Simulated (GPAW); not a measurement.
# C chain with an O atom bridging one bond: current against bias, fitted and tested on a withheld row

System: C chain with an O atom bridging one bond, 12 C and 1 O in the cell. Cell as run: a = 9.000, b = 9.000, c = 15.560 Å, angles 90.0, 90.0, 90.0°, 13 atoms. From the study “Settings that the conductance of a C chain with an O atom bridging one bond needs”.

Method: GPAW LCAO, PAW setups; Landauer transmission from Green's functions with principal layers (ASE), zero bias; GPAW LCAO, PAW setups; Landauer transmission from Green's functions with principal layers (ASE), zero bias (GPAW 26.7.0). Settings shared by all rows: DZP basis, PBE, grid spacing 0.18 Å, smearing width 0.1 eV, energies (-2, 2, 0.05) eV, broadening 0.0001 eV, 1×1×5 SCF mesh, 22 k-points along the leads, period 5.12 Å, temperature 200 K. The geometry was built from estimated bond lengths and not relaxed, so the numbers describe this model structure. The currents use the zero-bias T(E) throughout, which holds only while the bias is small against the distance to the nearest feature.

Current through one cell, from the zero-bias transmission. not self-consistent under bias; the bias window is split evenly.

Computed values, one withheld:

```
bias (V)  current (μA)
     0.1          3.41
     0.2          6.83
     0.5         17.10
       1             ?
     1.5         51.93
       2         69.93
```

What current should the row at bias = 1 V hold? Fit a suitable law to the other rows.

**Law.** With a transmission fixed at zero bias and a window split evenly, the current is odd in the bias: the first term is the conductance and the next ones follow the change of the transmission across the window. In symbols, I = c1 V + c3 V³ + c5 V⁵, with current in μA.

**Fit.** Least squares on 5 rows gives c1 = 34.1427, c3 = 0.22066 and c5 = -0.0037694.

| bias (V) | computed | fit | computed − fit |
| --- | --- | --- | --- |
| 0.1 | 3.41 | 3.414 | -0.004 |
| 0.2 | 6.83 | 6.830 | 0.000 |
| 0.5 | 17.10 | 17.099 | 0.001 |
| 1.5 | 51.93 | 51.930 | 0.000 |
| 2 | 69.93 | 69.930 | 0.000 |

In this fit the linear term is a conductance of 0.441 G₀ (G₀ = 77.48 μS).

**Prediction.** At bias = 1 V the law predicts 34.360 μA. The computed value is 34.36 μA, within one unit of its last digit of the prediction. The row lies between fitted rows, so this is an interpolation. The miss is of the size of the rounding of the printed values.

Run time: 24 s on 1 thread of Arm Neoverse V2, shared host (GPAW, transmission, PBE, LCAO, C12O, 13 atoms, k-mesh 1×1×5, basis dzp, transverse mesh 1×1).

[Logs are printed without paths, hosts, clocks, repeated set-up lines and the standing remarks that a program may print on its own settings, such as how far it seeks lower states.]

[Hosts, paths, dates, database ids (printed as entryN), source tags and the programs' standing remarks are cut or masked in the printed files.]
